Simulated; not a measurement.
# 2H-CrOS bilayer, 2H (AA'): dipole of the cell against applied field, fitted and tested on a withheld row

System: 2H-CrOS bilayer, 2H (AA'), 2 S, 2 Cr and 2 O in the cell. Cell as run: a = 2.813, b = 2.813, c = 26.057 Å, angles 90.0, 90.0, 120.0°, 6 atoms. From the study “2H-CrOS bilayer (2H stacking) in a perpendicular field”.

Method: plane-wave DFT, PBE-D3(BJ), built-in PAW; response to a field along the normal, atoms held. There is no gap over 0.03 eV, with or without the field. The main runs have no spin polarisation; a magnetic state could lie lower and would change these results.

The table, with one value held back:

```
applied field (V/Å)  dipole of the cell (e·Å)
              -0.05                   -0.1247
                  0                         ?
               0.05                   -0.0882
                0.1                   -0.0699
                0.2                   -0.0333
                0.3                    0.0033
```

**Question.** What dipole of the cell should the row at applied field = 0 V/Å hold? Fit a suitable law to the other rows.

**Law.** In a weak field the induced dipole is proportional to the field, so the points should lie on a straight line whose intercept is the permanent dipole. In symbols, p = c0 + c1 F, with dipole of the cell in e·Å.

**Fit.** Least squares on 5 rows: the means are 0.12 for F and -0.06256 for the value; the sums about the means are Sxx = 0.073 and Sxy = 0.026701. So c1 = Sxy/Sxx = 0.365767 and c0 = -0.06256 − c1 × 0.12 = -0.106452.

```
applied field (V/Å)  computed       fit  computed − fit
              -0.05   -0.1247  -0.12474         0.00004
               0.05   -0.0882  -0.08816        -0.00004
                0.1   -0.0699  -0.06988        -0.00002
                0.2   -0.0333  -0.03330         0.00000
                0.3    0.0033   0.00328         0.00002
```

The slope, 0.366 e Å²/V, is the response of the cell; times 14.40 eV Å it is a polarisability volume α of 5.27 Å³. Over the cell's area of 6.852 Å², 4πα/A = 9.66 Å, which in a slab model is d (1 − 1/ε).

**Prediction.** At applied field = 0 V/Å the law predicts -0.10645 e·Å. The computed value is -0.1065 e·Å, within one unit of its last digit of the prediction. The row lies between fitted rows, so this is an interpolation. The miss is of the size of the rounding of the printed values.

Wall times in the study that this comes from, which may hold more runs than are used here (PBE-D3(BJ), CrSO, 6 atoms, k-mesh 18×18×1, cutoff 420 eV), all on 2 threads of Arm Neoverse N1, shared host:

| run | runs | wall time |
| --- | --- | --- |
| SCF, bands and DOS | 2 | 79 to 88 s each |
| SCF and bands | 4 | 50 to 52 s each |

[Logs are printed without paths, hosts, clocks, repeated set-up lines and the standing remarks that a program may print on its own settings, such as how far it seeks lower states.]

[Hosts, paths, dates, database ids (printed as entryN), source tags and the programs' standing remarks are cut or masked in the printed files.]

[Maps of the electrostatic potential energy from the program leave out the sawtooth potential of an applied field or a dipole correction, so their vacuum need not be flat; planar profiles and work functions include it.]
